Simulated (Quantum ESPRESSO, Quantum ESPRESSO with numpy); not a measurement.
# Strain and the band edges of BeH2 (invented, CdI2 type), part 2 of 2

Wanted: volume and shear deformation potentials of BeH2 (invented, CdI2 type), with elastic constants from the same runs. The cell was relaxed beforehand at this level; its volume lies 36.4 % under that of the starting entry.

Quantum ESPRESSO 7.5; DFT PBEsol, scalar-relativistic, plane waves, PseudoDojo norm-conserving pseudopotentials.

So far. Step 2 (Ground state): At this level the gap is 4.02 eV on the k-mesh of the self-consistent run, which can miss the band edges. Step 3 (Effective masses): The refined gap is 3.719 eV, 304 meV under the value on the ground-state mesh, which misses an extremum.

## (13) Strained cell: along z, +1 %

bands.in

```
 &control
  verbosity = 'high'
    calculation='bands',
    prefix='x',
    outdir='./tmp',
    pseudo_dir='./pseudo',
 /
 &system
  nbnd = 9
    ibrav=0,
    nat=3,
    ntyp=2,
    ecutwfc=88.0,
    occupations='fixed',
 /
 &electrons
  diago_full_acc = .true.
  diago_thr_init = 1.0d-9
    conv_thr=1.0d-10,
    mixing_beta=0.7,
    electron_maxstep=100,
 /
 ATOMIC_SPECIES
 Be      9.0122  Be.upf
 H       1.0080  H.upf
CELL_PARAMETERS angstrom
     2.311763085    0.000000000    0.000000000
    -1.155881542    2.002045559    0.000000000
     0.000000000    0.000000000    4.143888569
ATOMIC_POSITIONS crystal
 Be     0.000000000   0.000000000   0.000000000
 H      0.333333333   0.666666667   0.212943104
 H      0.666666667   0.333333333   0.787056896
K_POINTS crystal
 9
  -0.436137752  0.436137752  0.339211633 1
   0.000000000 -0.436137752  0.339211633 1
  -0.436137752  0.000000000 -0.339211633 1
  -0.487255112  0.243687907  0.000100390 1
  -0.243567205 -0.243687907  0.000100390 1
  -0.487255112  0.243567205 -0.000100390 1
  -0.243567205  0.487255112 -0.000100390 1
  -0.243687907 -0.243567205 -0.000100390 1
   0.243687907 -0.487255112 -0.000100390 1
```

The run is started by

```console
> OMP_NUM_THREADS=1 mpirun -n 4 pw.x -nk 4 -in bands.in > bands.out
```

The job ended after 1 s (4 MPI ranks of Arm Neoverse V2, shared host; peak memory 0.13 GiB; 3.6 s of CPU time).

From the highest filled level of the list; bands 1 to 3 are filled. Levels at the listed points:

```
     k1       k2        k3  band 1 (eV)  band 2 (eV)  band 3 (eV)  band 4 (eV)  band 5 (eV)  band 6 (eV)
-0.4361   0.4361    0.3392       -97.71       -4.925      -0.3513        3.769        7.264        12.79
      0  -0.4361    0.3392       -97.71       -4.925      -0.3513        3.769        7.264        12.79
-0.4361        0   -0.3392       -97.71       -4.925      -0.3513        3.769        7.264        12.79
-0.4873   0.2437   1.00e-4       -97.71       -5.068            0        5.718        7.533        10.48
-0.2436  -0.2437   1.00e-4       -97.71       -5.068            0        5.718        7.533        10.48
-0.4873   0.2436  -1.00e-4       -97.71       -5.068            0        5.718        7.533        10.48
-0.2436   0.4873  -1.00e-4       -97.71       -5.068            0        5.718        7.533        10.48
-0.2437  -0.2436  -1.00e-4       -97.71       -5.068            0        5.718        7.533        10.48
 0.2437  -0.4873  -1.00e-4       -97.71       -5.068            0        5.718        7.533        10.48
```

## (14) Ground state of the strained cell: along z, -1 %

The opposite sign, so that central differences cancel the even orders.

The cell differs from the one that the last finished run ended in (c 4.144 → 4.062 Å).

relax.in

```
 &control
    calculation='relax',
    prefix='x',
    outdir='./tmp',
    pseudo_dir='./pseudo',
    tprnfor=.true.,
    tstress=.true.,
    forc_conv_thr=1.5d-04,
    etot_conv_thr=1.0d-06,
    nstep=40,
 /
 &system
    ibrav=0,
    nat=3,
    ntyp=2,
    ecutwfc=88.0,
    occupations='fixed',
    nbnd=5,
 /
 &electrons
    conv_thr=1.0d-10,
    mixing_beta=0.7,
    electron_maxstep=100,
 /
 &ions
 /
ATOMIC_SPECIES
 Be      9.0122  Be.upf
 H       1.0080  H.upf
CELL_PARAMETERS angstrom
     2.311763085    0.000000000    0.000000000
    -1.155881542    2.002045559    0.000000000
     0.000000000    0.000000000    4.061831369
ATOMIC_POSITIONS crystal
 Be     0.000000000   0.000000000   0.000000000
 H      0.333333333   0.666666667   0.215049775
 H      0.666666667   0.333333333   0.784950225
K_POINTS automatic
 9 9 4 0 0 0
```

The run is started by

```console
> OMP_NUM_THREADS=1 mpirun -n 4 pw.x -nk 4 -in relax.in > relax.out
```

The job ended after 5.7 s (4 MPI ranks; peak memory 0.13 GiB; 22 s of CPU time).

## (15) Strained cell: along z, -1 %

Edit bands.in of step 13 so:

```diff
@@ -28,7 +28,7 @@
     -1.155881542    2.002045559    0.000000000
-     0.000000000    0.000000000    4.143888569
+     0.000000000    0.000000000    4.061831369
 ATOMIC_POSITIONS crystal
  Be     0.000000000   0.000000000   0.000000000
- H      0.333333333   0.666666667   0.212943104
- H      0.666666667   0.333333333   0.787056896
+ H      0.333333333   0.666666667   0.217180841
+ H      0.666666667   0.333333333   0.782819159
 K_POINTS crystal
```

The run is started by

```console
> OMP_NUM_THREADS=1 mpirun -n 4 pw.x -nk 4 -in bands.in > bands.out
```

Run time: 0.99 s. Hardware: 4 MPI ranks; peak memory 0.13 GiB.

From the highest filled level of the list; bands 1 to 3 are filled. Levels at the listed points:

```
     k1       k2        k3  band 1 (eV)  band 2 (eV)  band 3 (eV)  band 4 (eV)  band 5 (eV)  band 6 (eV)
-0.4361   0.4361    0.3392       -97.75       -4.959      -0.3928        3.667        7.212        12.75
      0  -0.4361    0.3392       -97.75       -4.959      -0.3928        3.667        7.212        12.75
-0.4361        0   -0.3392       -97.75       -4.959      -0.3928        3.667        7.212        12.75
-0.4873   0.2437   1.00e-4       -97.75       -5.141            0        5.735         7.45        10.48
-0.2436  -0.2437   1.00e-4       -97.75       -5.141            0        5.735         7.45        10.48
-0.4873   0.2436  -1.00e-4       -97.75       -5.141            0        5.735         7.45        10.48
-0.2436   0.4873  -1.00e-4       -97.75       -5.141            0        5.735         7.45        10.48
-0.2437  -0.2436  -1.00e-4       -97.75       -5.141            0        5.735         7.45        10.48
 0.2437  -0.4873  -1.00e-4       -97.75       -5.141            0        5.735         7.45        10.48
```

## (16) Deformation potentials

Levels of different cells share no zero. Differences between bands need none; single edges are taken against the potential at the nuclei and a deep semicore band.

This step: DFT PBEsol, scalar-relativistic, plane waves, PseudoDojo norm-conserving pseudopotentials (Quantum ESPRESSO with numpy post-processing).

Numbers from this step:

* modulus for uniform scaling (Voigt): 53.6 GPa
* conduction volume potential: 1.929 eV, from the deepest semicore band
* valence volume potential: 1.065 eV, from the deepest semicore band
* longitudinal constants: 203.9, 203.9, 18.6 GPa, along x, y and z of the run's Cartesian frame, ions relaxed
* effective acoustic potentials: 4.87, 3.02 eV, electrons and holes, as the scattering model takes them: the volume part, with a shear part where a uniaxial potential or b and d were obtained; below cubic symmetry the r.m.s. over the strain directions that were run, each counted once
* bulk modulus: 15.6 GPa
* volume deformation potential of the gap: 0.863 eV, dE_gap/dlnV
* pressure coefficient of the gap: -267.5 meV/GPa

Central differences at +-0.01; hydro per unit volume strain; mean over a degenerate set; potential at the nuclei: smooth potential under a Gaussian of 0.2 Å, mean over atoms; neither reference gives absolute potentials. Deformation, by row:

```
strain        band           point  kx (Å⁻¹)  ky (Å⁻¹)  kz (Å⁻¹)  dE/d(strain), from the electrostatic potential at the nuclei (eV)  the same from the deepest semicore band (eV)  lowest branch less the mean (eV)  highest branch less the mean (eV)
 hydro  conduction  (0,0.44,-0.34)    -1.185     0.684     0.519                                                             -0.051                                         1.929                                 -                                  -
 hydro     valence        Γ-K 0.73    -1.324         0         0                                                             -0.914                                         1.065                                 -                                  -
    xx  conduction  (0,0.44,-0.34)    -1.185     0.684     0.519                                                             -5.871                                         -2.94                                 -                                  -
    xx  conduction  (0,0.44,-0.34)         0    -1.369     0.519                                                               6.71                                          9.64                                 -                                  -
    xx  conduction  (0,0.44,-0.34)    -1.185    -0.684    -0.519                                                             -5.871                                        -2.941                                 -                                  -
    xx     valence        Γ-K 0.73    -1.324         0         0                                                             -4.335                                        -1.404                                 -                                  -
    xx     valence        Γ-K 0.73    -0.662    -1.147         0                                                              1.685                                         4.616                                 -                                  -
    xx     valence        Γ-K 0.73    -0.662    -1.147         0                                                               1.68                                         4.611                                 -                                  -
    zz  conduction  (0,0.44,-0.34)    -1.185     0.684     0.519                                                              3.119                                         3.264                                 -                                  -
    zz     valence        Γ-K 0.73    -1.324         0         0                                                             -1.976                                        -1.831                                 -                                  -
```

One per cent more volume, by uniform scaling, moves the gap of 3.72 eV by +9 meV.

## (17) What came out

```json
{
  "modulus for uniform scaling (Voigt)": "53.6 GPa",
  "conduction volume potential": "1.929 eV, from the deepest semicore band",
  "valence volume potential": "1.065 eV, from the deepest semicore band",
  "longitudinal constants": "203.9, 203.9, 18.6 GPa, along x, y and z of the run's Cartesian frame, ions relaxed",
  "effective acoustic potentials": "4.87, 3.02 eV, electrons and holes, as the scattering model takes them: the volume part, with a shear part where a uniaxial potential or b and d were obtained; below cubic symmetry the r.m.s. over the strain directions that were run, each counted once",
  "bulk modulus": "15.6 GPa",
  "volume deformation potential of the gap": "0.863 eV, dE_gap/dlnV",
  "pressure coefficient of the gap": "-267.5 meV/GPa"
}
```

What this shows: The gap changes by 0.86 eV per unit of uniform volume strain, and by -268 meV per GPa of hydrostatic pressure. Uniform shrinking of the cell narrows the gap. Pressure strains the axes unevenly, the soft one most, so the pressure coefficient follows from the strain along each axis and is not the volume potential over the bulk modulus. Differences between bands need no reference. Shifts of a single edge depend on the reference, and neither one used here is absolute. The structure was built on a prototype and is not known to exist; its stability against other structures was not tested. Below cubic symmetry pressure strains the axes unequally, so the pressure coefficient is built from the potentials along the axes and differs from −a/B.

[Launcher and loader lines and one remark on files are left out of these logs.]

[Logs are printed without paths, hosts, clocks, repeated set-up lines and the standing remarks that a program may print on its own settings, such as how far it seeks lower states.]

[Hosts, paths, dates, database ids (printed as entryN), source tags and the programs' standing remarks are cut or masked in the printed files.]
